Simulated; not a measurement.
# How well the gap of GaN (honeycomb multilayer) can be computed

Aim: a best estimate of the quasiparticle gap of GaN (honeycomb multilayer), with each correction and its cost laid out.

Program: an electronic-structure code. Level of theory: density functionals, hybrids, G0W0, plane waves, PAW. Results are calculated unless marked as measured.

This is a report of a sequence of runs, with most program output left out.

## (1) The starting structure

The cell holds 6 atoms: 3 Ga and 3 N. Cell: a = 3.278 Å, b = 3.278 Å, c = 32.900 Å, α = 90.0°, β = 90.0°, γ = 120.0°. Regions: layer 1 (GaN-hc), 2 atoms (1 Ga and 1 N); layer 2 (GaN-hc), 2 atoms (1 Ga and 1 N); layer 3 (GaN-hc), 2 atoms (1 Ga and 1 N). Vacuum lies along c.

Coordinates:

```cif
data_structure
_symmetry_space_group_name_H-M 'P 1'
_symmetry_Int_Tables_number 1
_cell_length_a 3.2778
_cell_length_b 3.2778
_cell_length_c 32.9000
_cell_angle_alpha 90.000
_cell_angle_beta 90.000
_cell_angle_gamma 120.000
_cell_volume 306.13
loop_
_atom_site_label
_atom_site_type_symbol
_atom_site_fract_x
_atom_site_fract_y
_atom_site_fract_z
_atom_site_occupancy
Ga1 Ga 0.33333 0.66667 0.42764 1
N2 N 0.66667 0.33333 0.42611 1
Ga3 Ga 0.66667 0.33333 0.50000 1
N4 N 0.33333 0.66667 0.50000 1
Ga5 Ga 0.33333 0.66667 0.57236 1
N6 N 0.66667 0.33333 0.57389 1
```

The structure was relaxed with PBE-D3(BJ). The runs that relaxed it are not among those shown. The Coulomb interaction is cut off across the vacuum.

## (2) PBE bands

The cheap functional maps the bands first; the places of the edges decide which points the dearer methods must see.

This step: DFT, PBE, plane waves, PAW; PAW set soft_1.

input.yaml reads:

```yaml
crystal:
  lattice:
    - [3.2778388003, 0.0, 0.0]
    - [-1.6389194002, 2.8386916706, 0.0]
    - [0.0, 0.0, 32.9]
  atoms:
    - { symbol: Ga, position: [0.3333333333, 0.6666666667, 0.4276358944] }
    - { symbol: "N", position: [0.6666666667, 0.3333333333, 0.4261069584] }
    - { symbol: Ga, position: [0.6666666667, 0.3333333333, 0.5] }
    - { symbol: "N", position: [0.3333333333, 0.6666666667, 0.5] }
    - { symbol: Ga, position: [0.3333333333, 0.6666666667, 0.5723641056] }
    - { symbol: "N", position: [0.6666666667, 0.3333333333, 0.5738930416] }
  periodic: [true, true, false]
kpoints:
  mp_grid: { grid: [6, 6, 1] }
  band_path:
    path:
      - [0, 0, 0]
      - [0.5, 0, 0]
      - [0.3333333333333, 0.3333333333333, 0]
      - [0, 0, 0]
    npoints: 10
hamiltonian:
  xc: pbe
  pseudopotentials: { kind: paw, paw: { folder: soft_1 } }
scf:
  occupations: { method: fermi_dirac, width: 0.02 }
  n_extra_bands: 6
output:
  eigenvalues: true
  write_density: true
  write_potential: true
  elf: true
  volumetric_format: npy
```

On the command line:

```bash
$ dft run input.yaml --threads 4 --pin off --max-ram 17510MiB --backend cpu --events-out ev --progress --plain --runs-dir out
```

Run time: 5.2 s. Hardware: 4 threads of Arm Neoverse V2, shared host; peak memory 0.61 GiB.

This step gave:

```yaml
filled_bands: 27
gap: 1.898 eV
valence_top_at: k = (0.133, 0.133, 0.000)
conduction_bottom_at: Γ
least_direct_gap: 2.333 eV
cell_height: 32.9 Å
thickness_between_outer_atoms: 4.862 Å
ionisation_potential_top_face: 5.248 eV
electron_affinity_top_face: 3.350 eV
```

The gap is indirect, with the least direct gap 0.44 eV higher.

The electronic bands at the labelled points (eV, zero at the top of the highest nominally filled band):

| point | band 24 | band 25 | band 26 | band 27 | band 28 | band 29 | band 30 | band 31 |
| --- | --- | --- | --- | --- | --- | --- | --- | --- |
| Γ | -0.68 | -0.68 | -0.44 | -0.44 | 1.90 | 3.17 | 3.37 | 4.87 |
| halfway | -1.58 | -1.36 | -1.18 | -0.04 | 4.10 | 4.17 | 4.85 | 5.80 |
| M | -2.34 | -1.86 | -0.64 | -0.53 | 4.24 | 4.27 | 5.16 | 5.60 |
| halfway | -2.77 | -1.99 | -0.73 | -0.27 | 5.09 | 5.18 | 6.14 | 6.44 |
| K | -3.62 | -1.36 | -1.22 | -0.08 | 5.36 | 6.12 | 7.23 | 7.26 |
| halfway | -2.22 | -1.76 | -1.11 | -0.02 | 4.57 | 4.67 | 5.64 | 6.08 |
| Γ | -0.68 | -0.68 | -0.44 | -0.44 | 1.90 | 3.17 | 3.37 | 4.87 |

ELF in the ca plane at fractional y = 0.333, with atoms of N and Ga within 0.2 Å of it. It is the smooth field of the valence electrons, not physical close to the nuclei.

Values, 5 rows by 16 columns, each cell a mean:
```
0.00 0.00 0.00 0.00 0.00 0.02 0.23 0.68 0.69 0.23 0.17 0.18 0.63 0.71 0.32 0.04
0.00 0.00 0.00 0.00 0.00 0.04 0.35 0.72 0.55 0.32 0.04 0.20 0.64 0.62 0.46 0.07
0.00 0.00 0.00 0.00 0.00 0.03 0.24 0.68 0.69 0.23 0.17 0.19 0.64 0.71 0.33 0.04
0.00 0.00 0.00 0.00 0.00 0.01 0.08 0.26 0.26 0.18 0.49 0.24 0.23 0.28 0.12 0.01
0.00 0.00 0.00 0.00 0.00 0.01 0.07 0.24 0.24 0.18 0.50 0.24 0.21 0.26 0.11 0.01
```
Columns run along c (16.0 Å, from fractional 0.18 to 0.67 of the cell), rows up along a (3.3 Å). Atoms in or near the plane, at fractional coordinates: N at (0.43, 0.67), Ga at (0.50, 0.67), N at (0.57, 0.67).

Electrostatic potential energy in the ca plane at fractional y = 0.333, with atoms of N and Ga within 0.2 Å of it. With pseudopotentials it is smooth inside the atoms' cores, unlike the true potential.

Ten even steps from '0' (-35 eV) to '9' (1 eV), each cell a mean:
```
99999999999999999999976788866667888678999999
99999999999999999999720378669986884016999999
99999999999999999999600068689996881003999999
99999999999999999999600178679986882004999999
99999999999999999999853588767866886448999999
99999999999999999999877788876678888778999999
99999999999999999999876688988889887667899999
99999999999999999999866678998889886667899999
99999999999999999999876788887788887778999999
```
Columns run along c (16.0 Å, from fractional 0.18 to 0.67 of the cell; values clipped at the 3rd and 97th percentile), rows up along a (3.3 Å). Atoms in or near the plane, at fractional coordinates: N at (0.43, 0.67), Ga at (0.50, 0.67), N at (0.57, 0.67).

## (3) PBE+SOC

Spin-orbit coupling can split or shift the edges; a non-collinear run measures by how much.

This step: DFT, PBE with spin-orbit coupling, plane waves, PAW; PAW set soft_1.

input.yaml, the sections that differ from step 2:

```yaml
kpoints:
  mp_grid: { grid: [6, 6, 1] }
  band_path:
    path:
      - [0.0, 0.0, 0.0]
      - [0.5, 0.0, 0.0]
      - [0.3333333333, 0.3333333333, 0.0]
      - [0.1333333333, 0.1333333333, 0.0]
    npoints: 1
hamiltonian:
  xc: pbe
  pseudopotentials: { kind: paw_fr, paw: { folder: soft_1 } }
scf:
  occupations: { method: fixed }
  n_extra_bands: 12
magnetization:
  noncollinear: true
  spin_orbit: true
# crystal, output: as in step 2
```

Wall time 25 s (4 threads); peak memory 1.8 GiB.

This step gave:

```yaml
gap: 1.897 eV
valence_top_at: k = (0.133, 0.133, 0.000)
conduction_bottom_at: Γ
least_direct_gap: 2.330 eV
ionisation_potential_top_face: 5.246 eV
electron_affinity_top_face: 3.350 eV
```

The gap is that of PBE.

## (4) HSE06

HSE06 mixes in a quarter of exact exchange at short range. Exchange couples all pairs of k points, which makes a full band path dear, so levels are read on the mesh and at chosen points.

This step: DFT, HSE06, plane waves, PAW; PAW set soft_1.

Changes to input.yaml since step 3:

```diff
@@ -23,15 +23,8 @@
 hamiltonian:
-  xc: pbe
-  pseudopotentials: { kind: paw_fr, paw: { folder: soft_1 } }
+  xc: hse06
+  pseudopotentials: { kind: paw, paw: { folder: soft_1 } }
 scf:
   occupations: { method: fixed }
-  n_extra_bands: 12
-magnetization:
-  noncollinear: true
-  spin_orbit: true
+  n_extra_bands: 6
 output:
   eigenvalues: true
-  write_density: true
-  write_potential: true
-  elf: true
-  volumetric_format: npy
```

Wall time 63 s (4 threads); peak memory 3.9 GiB.

Numbers from this step:

- gap: 3.129 eV
- valence top at: k = (0.133, 0.133, 0.000)
- conduction bottom at: Γ
- least direct gap: 3.566 eV
- ionisation potential (top face): 5.905 eV
- electron affinity (top face): 2.776 eV

The gap stands +1.23 eV against PBE.

## (5) G0W0, 6×6×1 mesh, 150 empty bands, screening to 36 eV, PAW set soft_1 files

Now the one-shot GW correction: screening in the RPA, then the self-energy of the levels asked for. This step takes PAW set soft_1 files.

This step: G0W0 on PBE, plane waves, PAW; PAW set soft_1.

Changes to input.yaml since step 4:

```diff
@@ -15,11 +15,4 @@
   mp_grid: { grid: [6, 6, 1] }
-  band_path:
-    path:
-      - [0.0, 0.0, 0.0]
-      - [0.5, 0.0, 0.0]
-      - [0.3333333333, 0.3333333333, 0.0]
-      - [0.1333333333, 0.1333333333, 0.0]
-    npoints: 1
 hamiltonian:
-  xc: hse06
+  xc: pbe
   pseudopotentials: { kind: paw, paw: { folder: soft_1 } }
@@ -27,4 +20,7 @@
   occupations: { method: fixed }
-  n_extra_bands: 6
-output:
-  eigenvalues: true
+gw:
+  n_empty_bands: 150
+  ecut_chi: 36
+  qp_bands: [v2, c2]
+  qp_kpoints: band_edges
+  screening: { model: contour_deformation }
```

Elapsed: 33 s, on 4 threads; peak memory 1.5 GiB.

This step gave:

| Quantity | Value |
| --- | --- |
| bands summed | 177 |
| plane waves in the screening matrix | 171 |
| G0W0 gap on the mesh | 3.139 eV |
| k of the valence top | 0.1667, 0.1667, 0 |
| k of the conduction bottom | 0, 0, 0 |
| starting gap on the mesh | 1.913 eV |
| least direct G0W0 gap on the computed points | 3.664 eV |

The gap on the mesh goes from 1.91 eV to 3.14 eV, a correction of +1.23 eV. Between the two edge states, bare exchange in place of the xc potential would open the gap by 7.63 eV, and correlation takes back 6.41 eV.

## (6) G0W0, 6×6×1 mesh, 364 empty bands, screening to 65 eV, PAW set soft_1 files

Bands and screening cutoff are moved together, since each hides the error of the other.

Changes to input.yaml since step 5:

```diff
@@ -20,5 +20,6 @@
   occupations: { method: fixed }
+  convergence: { dr2_threshold: 1.0e-10 }
 gw:
-  n_empty_bands: 150
-  ecut_chi: 36
+  n_empty_bands: 364
+  ecut_chi: 65.0
   qp_bands: [v2, c2]
```

It took 2.4 min on 4 threads; peak memory 3.4 GiB; 9 min of CPU time.

This step gave:

```
bands summed                                 : 391
plane waves in the screening matrix          : 367
q-points in the mesh                         : 36
G0W0 gap on the mesh                         : 3.265 eV
k of the valence top                         : 0.1667, 0.1667, 0
k of the conduction bottom                   : 0, 0, 0
starting gap on the mesh                     : 1.913 eV
Z at the valence top                         : 0.7520
Z at the conduction bottom                   : 0.8030
least direct G0W0 gap on the computed points : 3.781 eV
```

Against the run with 6×6×1 mesh, 150 empty bands, screening to 36 eV, PAW set soft_1 files, the gap moves by +0.13 eV.

Limits: finite bands, cutoff and mesh; coarse mesh for a sheet; no spin-orbit coupling. v1 is the top filled band, c1 the lowest empty one. Levels before and after the correction, in eV, zero at the valence-band top of each column:

```csv
,conduction bottom,valence top
Kohn-Sham,1.91,0.00
G0W0,3.27,0.00
```

|  | level | occupation | energy (eV) |
| --- | --- | --- | --- |
| Kohn-Sham | Γ v2-v1 | 2 | -0.420 |
| Kohn-Sham | Γ c1 | 0 | 1.913 |
| Kohn-Sham | Γ c2 | 0 | 3.181 |
| Kohn-Sham | (0.167 0.167 0) v2 | 2 | -1.096 |
| Kohn-Sham | (0.167 0.167 0) v1 | 2 | 0.000 |
| Kohn-Sham | (0.167 0.167 0) c1 | 0 | 4.581 |
| Kohn-Sham | (0.167 0.167 0) c2 | 0 | 4.684 |
| G0W0 | Γ v2-v1 | 2 | -0.516 |
| G0W0 | Γ c1 | 0 | 3.265 |
| G0W0 | Γ c2 | 0 | 4.760 |
| G0W0 | (0.167 0.167 0) v2 | 2 | -1.338 |
| G0W0 | (0.167 0.167 0) v1 | 2 | 0.000 |
| G0W0 | (0.167 0.167 0) c1 | 0 | 5.886 |
| G0W0 | (0.167 0.167 0) c2 | 0 | 6.125 |

The parts of the quasiparticle energy at the two band edges (eV; QP = start + Σx + Σc − Vxc):

| run | edge | start | Σx | Σc | Vxc | Z | QP |
| --- | --- | --- | --- | --- | --- | --- | --- |
| 177 bands | valence top | -5.26 | -21.66 | 3.44 | -17.97 | 0.76 | -5.51 |
| 177 bands | conduction bottom | -3.35 | -10.53 | -2.97 | -14.48 | 0.81 | -2.37 |
| 391 bands | valence top | -5.26 | -21.66 | 3.23 | -17.97 | 0.75 | -5.72 |
| 391 bands | conduction bottom | -3.35 | -10.53 | -3.05 | -14.48 | 0.80 | -2.45 |

## (7) The ladder

Times are wall times on 4 threads of Arm Neoverse V2, shared host, good to a factor of about two. G0W0 rows are gaps on the mesh, lowered by the amount that the mesh misses the start's edges, a rough step that assumes the same correction there.

```csv
level,gap (eV),least direct gap (eV),time
PBE,1.90,2.33,5.2 s
PBE+SOC,1.90,2.33,25 s
HSE06,3.13,3.57,63 s
G0W0@PBE (150 empty bands),3.12,-,33 s
G0W0@PBE (364 empty bands),3.25,-,2.4 min
```

## (8) Adding up the best estimate

| term | eV | running total (eV) |
| --- | --- | --- |
| G0W0 on the mesh, top rung | 3.265 | 3.265 |
| to the limit, by a line in one over the bands through the two top rungs | +0.105 | 3.370 |
| band edges off the mesh | −0.015 | 3.355 |
| spin-orbit change, from PBE | −0.001 | 3.353 |

## (9) Outcome

```yaml
pbe_gap: 1.90 eV, indirect
hse06: 3.13 eV
g0w0_top_rung_on_the_mesh: 3.27 eV
best_estimate_g0w0_pbe_with_spin_orbit_change: 3.35 eV
gw_settings_of_the_top_rung: 6×6×1 mesh, 364 empty bands, screening to 65 eV, PAW set soft_1 files
known_limits: one-shot GW, static lattice; one k mesh, untested; coarse mesh for a sheet
```

The best estimate for G0W0@PBE is 3.35 eV, indirect by PBE+SOC, against 1.90 eV at the start (both with spin-orbit coupling). The limit rests on the two highest rungs, unchecked by another pair. Among the functionals HSE06 comes nearest: −0.23 eV from the estimate. All runs took 4.5 min, 66 % of it in G0W0. The mesh in the plane is coarse for a sheet; gap and any exciton binding can still move on denser ones.

[Paths, hosts, dates, memory and timing lines, banners, echoed tables and standing remarks are left out of the program output.]

[Logs are printed without paths, hosts, clocks, repeated set-up lines and the standing remarks that a program may print on its own settings, such as how far it seeks lower states.]

[Runs of the session that timed out or met a known fault of the program may be left out.]

[Cells called generated may have been cut or substituted from an entry of the Crystallography Open Database or the Materials Project.]

[Hosts, paths, dates, database ids (printed as entryN), source tags and the programs' standing remarks are cut or masked in the printed files.]
